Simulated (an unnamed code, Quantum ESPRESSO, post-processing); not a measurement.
# Screening and band shifts of Ta2NF2 MXene, 1 layer, part 5 of 6

How does Ta2NF2 MXene, 1 layer respond to a gate-like field without added charge?

Quantum ESPRESSO 7.5; plane-wave DFT, PBE, GBRV ultrasoft pseudopotentials; geometry and cross-check by the unnamed code with PAW datasets.

So far. Step 12 (Electrostatic potential): The slope in the vacuum is 0.400 eV/Å for an applied 0.40 V/Å, as it should be. Step 13 (Bands along a path: field 0.4 V/Å): Upper empty bands that drop with the field can be states of the vacuum, held by the sawtooth; they depend on the cell's width.

## Step 14: Density by pp.x

plot_num = 0 writes the valence density.

f0.rho.in reads:

```
&inputpp
  prefix = 'f0'
  outdir = './out'
  filplot = 'f0.rho.dat'
  plot_num = 0
/
```

Command:

```bash
$ OMP_NUM_THREADS=1 mpirun -n 4 pp.x -in f0.rho.in > f0.rho.out
```

Numbers of over 12 decimals in the logs are rounded to 6 here.

Log:

```text
[banner, memory and clock lines left out]
Program POST-PROC v.7.5 starts

          URL

     ./out/f0.save/

     IMPORTANT: XC functional enforced from input :
     Exchange-correlation= PBE
                           (   1   4   3   4   0   0   0)
     Any further DFT definition will be discarded
     Please, verify this is what you really want

     negative rho (up, down):  1.914E-01 0.000E+00

     Adding external electric field

     Computed dipole along edir(3) :
        Dipole                0.0000 Ry au,          0.0000 Debye
        Dipole field          0.0000 Ry au,

        Potential amp.       -0.0000 Ry
        Total length         39.1495 bohr

     Calling punch_plot, plot_num =   0
     Writing data to file  f0.rho.dat
     Message from routine chdens:
     namelist plot not found or invalid, exiting
```

Read from the output:

- electrons by integration: 45.00 e

The valence density, planar mean oscillates, so the rows of the table below give means over windows of 1.69 Å about each position, cut where the curve ends. Its maxima inside the range that stand out by 2 % of the span (Å: e/Å³): 8.4: 0.971, 10.1: 1.09, 11.5: 1.09, 13.2: 0.971. Its minima: 9.0: 0.483, 10.8: 0.843, 12.6: 0.483.

Mean over planes. Valence density, planar mean against z; means over each step:

z (Å), valence density, planar mean (e/Å³) and a bar:
```
     4.23       0.00 
     5.92       0.00 
     7.61       0.23 #######
     9.30       0.82 ##########################
    10.99       0.94 ##############################
    12.68       0.76 ########################
    14.37       0.06 ##
    16.05       0.00
```

Valence density in the ca plane at fractional y = 0.333, with atoms of Ta and F within 0.2 Å of it. It is the smooth field of the valence electrons, not physical close to the nuclei.

Ten steps, logarithmic in the rise over the least value, from '0' (0 e/Å³) to '9' (11 e/Å³), each cell a mean:
```
33333333333333333333334565444434454333333333
33333333333333333333346777544334787433333333
33333333333333333333347707644345898533333333
33333333333333333333346877644335898533333333
33333333333333333333335676544334565433333333
33333333333333333333334444444443443333333333
33333333333333333333433334444444333333333333
33333333333333333333443334444544333333333333
33333333333333333333333344444443333333333333
```
Columns run along c (16.0 Å, from fractional 0.05 to 0.79 of the cell), rows up along a (3.3 Å). Atoms in or near the plane, at fractional coordinates: Ta at (0.45, 0.67), F at (0.61, 0.67).

The density integrates to 45.000 electrons, as the 45 of the input ask.

## Step 15: Valence density

f2.rho.in reads:

```
&inputpp
  prefix = 'f2'
  outdir = './out'
  filplot = 'f2.rho.dat'
  plot_num = 0
/
```

Command:

```bash
$ OMP_NUM_THREADS=1 mpirun -n 4 pp.x -in f2.rho.in > f2.rho.out
```

## Step 16: Charge moved by a field of 0.2 V/Å

This step gave:

```
largest charge moved across a plane : 0.001138 e/Å²
dipole step                         : -1.061 eV
```

The planar mean oscillates, so the rows of the table below give means over windows of 1 Å about each position, cut where the curve ends. Its maxima inside the range that stand out by 2 % of the span (Å: e/Å³): 7.9: 6.2e-4, 8.5: 5.5e-4, 9.8: 2.6e-4, 10.5: 1.0e-4, 11.4: -4.4e-5, 12.3: 3.6e-6, 13.3: -3.5e-4. Its minima: 8.3: 3.4e-4, 9.3: -8.9e-6, 10.2: 5.0e-5, 11.1: -1.1e-4, 11.8: -2.7e-4, 12.9: -5.7e-4, 13.7: -6.3e-4.

The planar mean by z; means over each step:

| z (Å) | planar mean (e/Å³) |
| --- | --- |
| 1 | 1.5e-8 |
| 2 | 6.5e-8 |
| 3 | 2.8e-7 |
| 4 | 1.2e-6 |
| 5 | 5.8e-6 |
| 6 | 3.2e-5 |
| 7 | 2.1e-4 |
| 8 | 5.0e-4 |
| 9 | 2.4e-4 |
| 10 | 1.4e-4 |
| 11 | -3.6e-5 |
| 12 | -1.3e-4 |
| 13 | -4.1e-4 |
| 14 | -4.5e-4 |
| 15 | -8.5e-5 |
| 16 | -1.1e-5 |
| 17 | -1.6e-6 |
| 18 | -2.7e-7 |
| 19 | -4.5e-8 |

Running integral, electrons below z against z:

z (Å), running integral, electrons below z (e/Å²) and a bar:
```
        2    0.00000 
        3    0.00000 
        4    0.00000 
        5    0.00000 
        6    0.00002 
        7    0.00011 ###
        8    0.00056 ###############
        9    0.00097 ##########################
       10    0.00109 #############################
       11    0.00112 ##############################
       12    0.00098 ##########################
       13    0.00074 ####################
       14    0.00023 ######
       15    0.00003 #
       16    0.00000 
       17    0.00000 
       18    0.00000 
       19    0.00000
```

## Step 17: Polarisability from the dipole between 0 and 0.1 V/A

This step gave:

| Quantity | Value |
| --- | --- |
| change of slope in the vacuum | 0.09999 eV/Å |
| polarisability a cell | 3.984 Å³ |
| sheet polarisability 4πα/A | 5.296 Å |

Change of the potential energy, second field less first against z:

| z (Å) | change of the potential energy, second field less first (eV) |
| --- | --- |
| 0.0 | -0.406 |
| 0.5 | -0.763 |
| 1.0 | -0.713 |
| 1.5 | -0.663 |
| 2.0 | -0.613 |
| 2.5 | -0.563 |
| 3.0 | -0.513 |
| 3.5 | -0.463 |
| 4.0 | -0.413 |
| 4.5 | -0.363 |
| 5.0 | -0.313 |
| 5.5 | -0.263 |
| 6.0 | -0.214 |
| 6.5 | -0.165 |
| 7.0 | -0.118 |
| 7.5 | -0.0747 |
| 8.0 | -0.0414 |
| 8.5 | -0.0201 |
| 9.0 | -0.00907 |
| 9.5 | -0.00311 |
| 10.0 | 4.0e-4 |
| 10.5 | 6.7e-4 |
| 11.0 | -5.3e-4 |
| 11.5 | -4.7e-4 |
| 12.0 | 0.00235 |
| 12.5 | 0.00825 |
| 13.0 | 0.0181 |
| 13.5 | 0.0381 |
| 14.0 | 0.0698 |
| 14.5 | 0.112 |
| 15.0 | 0.159 |
| 15.5 | 0.208 |
| 16.0 | 0.258 |
| 16.5 | 0.307 |
| 17.0 | 0.357 |
| 17.5 | 0.407 |
| 18.0 | 0.457 |
| 18.5 | 0.507 |
| 19.0 | 0.557 |
| 19.5 | 0.607 |
| 20.0 | 0.657 |
| 20.5 | 0.707 |
| 21.0 | 0.622 |

## Step 18: Dipole against field

The dipole along the normal, dipole moment by applied field:

| applied field (V/Å) | dipole along the normal, dipole moment (e·Å) |
| --- | --- |
| 0.000 | 0 |
| 0.100 | 0.0277 |
| 0.200 | 0.0554 |
| 0.400 | 0.111 |

## Step 19: The same in the unnamed code: field 0.1 V/Å

A second code with its own PAW datasets, on the same atoms.

Level of this step: plane-wave DFT, PBE, unnamed-code PAW (unnamed code).

input.yaml reads:

```yaml
crystal:
  lattice:
    - [3.3039732197, 0.0, 0.0]
    - [-1.6519866098, 2.8613247416, 0.0]
    - [0.0, 0.0, 21.5802396927]
  atoms:
    - { symbol: F, position: [0.3333333333, 0.6666666667, 0.3924310339] }
    - { symbol: Ta, position: [0.6666666667, 0.3333333333, 0.4541212435] }
    - { symbol: "N", position: [0.0, 0.0, 0.4999999994] }
    - { symbol: Ta, position: [0.3333333333, 0.6666666667, 0.5458787553] }
    - { symbol: F, position: [0.6666666667, 0.3333333333, 0.6075689678] }
kpoints:
  mp_grid: { grid: [12, 12, 1] }
hamiltonian:
  xc: pbe
scf:
  occupations: { method: fermi_dirac, width: 0.054 }
  convergence: { dr2_threshold: 1.0e-09 }
efield:
  axis: 3
  dipole_correction: true
  ramp_position: 0.97
  ramp_width: 0.04
  amplitude: 0.1
output:
  write_potential: true
  write_density: true
  volumetric_format: npy
```

Command:

```bash
$ dft run input.yaml --threads 4 --pin off --max-ram 8192MiB --backend cpu --events-out ev --progress --plain --runs-dir out
```

Log:

```text
[...]
Crystal: 5 atoms, lattice volume = 204.014 Å³
Basis set: ecut = 420 eV, 4057 PW (Γ)
Bands: 28, of which v1, the nominal top of the filled ones, is band 23 counted from 1 (22 counted from 0)
Symmetry: 6 space group operations
k-points: 19 of 144 (time reversal used)
[...]
SCF iter   1: F=—  HF=-21870.765991 eV  |F-HF|=—  |Δ(HF+E_count)|=         —  Δρ=6.85e-2  dr2=1.36e1  ethr=3.10e-3  p=0.031 e·Å  D=2.75e-2 V/Å  ΔV_dip=-0.59 eV  dr2_dipole=1.84e-4  V_vac-E_F(+/−)=6.62/5.27 eV  ⟨swp⟩=8.6  Hψ=2964  notcnv=0
[...]
SCF iter  10: F=-21867.253724 eV  HF=-21867.253724 eV  |F-HF|=2.29e-10  |Δ(HF+E_count)|=   8.93e-9  Δρ=6.44e-7  dr2=8.47e-10  ethr=2.22e-12  p=0.028 e·Å  D=2.46e-2 V/Å  ΔV_dip=-0.53 eV  dr2_dipole=9.49e-11  V_vac-E_F(+/−)=4.34/2.93 eV  ⟨swp⟩=8.1  Hψ=2128  notcnv=0
SCF 1 converged in 10 iterations: F = -21867.253724 eV  dr2 = 8.47e-10
[...]
SCF converged after 10 iterations
Free energy (F): -21867.253724 eV
[...]
Internal energy: -21867.235135 eV  (E = F + TS)
E sigma→0 (E₀):  -21867.244429 eV
Entropy (-TS):   -0.018589 eV (-3.718 meV/atom)
Fermi energy:    2.139326 eV
Dipole field:    D = 0.024579 V/Å  (p = 0.027712 e·Å, saw-weighted, corrected)
Work function:   not extracted (applied field tilts the vacuum); planar V_es + V_field profile in the machine report
[...]
--- Band table (eV; the first three rows and the last of 19) ---
  k-point 0: bands = [... 19 lower, -4.1934, -0.2615, -0.2615, 1.4680, 2.0437, 3.3665, 3.8019, 3.8019, ... 1 higher]
  k-point 1: bands = [... 19 lower, -4.1650, -0.4217, -0.1257, 1.6517, 2.3647, 3.1481, 3.3554, 3.7856, ... 1 higher]
  k-point 2: bands = [... 19 lower, -4.1461, -0.7421, 0.2552, 1.8208, 2.8386, 3.0374, 3.3035, 3.8236, ... 1 higher]
  k-point 18: bands = [... 19 lower, -4.3113, 0.5310, 0.5347, 0.6168, 4.1929, 4.1968, 4.5294, 5.3161, ... 1 higher]
```

Run time: 3.9 s. Hardware: 4 threads; peak memory 0.49 GiB.

This step gave:

```
free energy             : -21867.2537 eV
energy at zero smearing : -21867.2444 eV
smearing term TS        : 0.01859 eV
Fermi energy            : 2.139 eV
dipole along the normal : 0.02771 e·Å
```

At 0.1 V/Å the unnamed code's dipole is 0.0277 e Å against 0.0277 from pw.x.

## Step 20: Cross-check with the unnamed code: field -0.1 V/Å

input.yaml, as its differences from the input of step 19:

```diff
@@ -23,3 +23,3 @@
   ramp_width: 0.04
-  amplitude: 0.1
+  amplitude: -0.1
 output:
```

Log:

```text
[...]
Crystal: 5 atoms, lattice volume = 204.014 Å³
Basis set: ecut = 420 eV, 4057 PW (Γ)
Bands: 28, of which v1, the nominal top of the filled ones, is band 23 counted from 1 (22 counted from 0)
Symmetry: 6 space group operations
k-points: 19 of 144 (time reversal used)
[...]
k-point 0: bands = [... 19 lower, -4.2259, -0.2940, -0.2940, 1.4355, 2.0111, 3.3340, 3.7693, 3.7693, ... 1 higher]
  k-point 1: bands = [... 19 lower, -4.1975, -0.4543, -0.1583, 1.6192, 2.3322, 3.1155, 3.3228, 3.7531, ... 1 higher]
  k-point 2: bands = [... 19 lower, -4.1787, -0.7747, 0.2227, 1.7883, 2.8061, 3.0048, 3.2710, 3.7910, ... 1 higher]
  k-point 18: bands = [... 19 lower, -4.3438, 0.4984, 0.5022, 0.5842, 4.1604, 4.1642, 4.4969, 5.2836, ... 1 higher]
[key lines of the parts left out:]
SCF converged after 10 iterations
Free energy (F): -21867.253724 eV
Fermi energy:    2.106775 eV
Dipole field:    D = -0.024585 V/Å  (p = -0.027718 e·Å, saw-weighted, corrected)
```

Run time: 3.8 s. Hardware: 4 threads; peak memory 0.49 GiB.

Read from the output:

| Property | Result |
| --- | --- |
| Fermi energy | 2.107 eV |
| dipole along the normal | -0.02772 e·Å |

## Step 21: Dipole against field, the unnamed code

Table of dipole along the normal, dipole moment by applied field:

| applied field (V/Å) | dipole along the normal, dipole moment (e·Å) |
| --- | --- |
| -0.1000 | -0.0277 |
| 0.0000 | 1.1e-6 |
| 0.1000 | 0.0277 |

[end of part 5 of 6]

[Logs are printed without paths, hosts, clocks, repeated set-up lines and the standing remarks that a program may print on its own settings, such as how far it seeks lower states.]

[Hosts, paths, dates, database ids (printed as entryN), source tags and the programs' standing remarks are cut or masked in the printed files.]

[Maps of the electrostatic potential energy from the unnamed code leave out the sawtooth potential of an applied field or a dipole correction, so their vacuum need not be flat; planar profiles and work functions include it.]
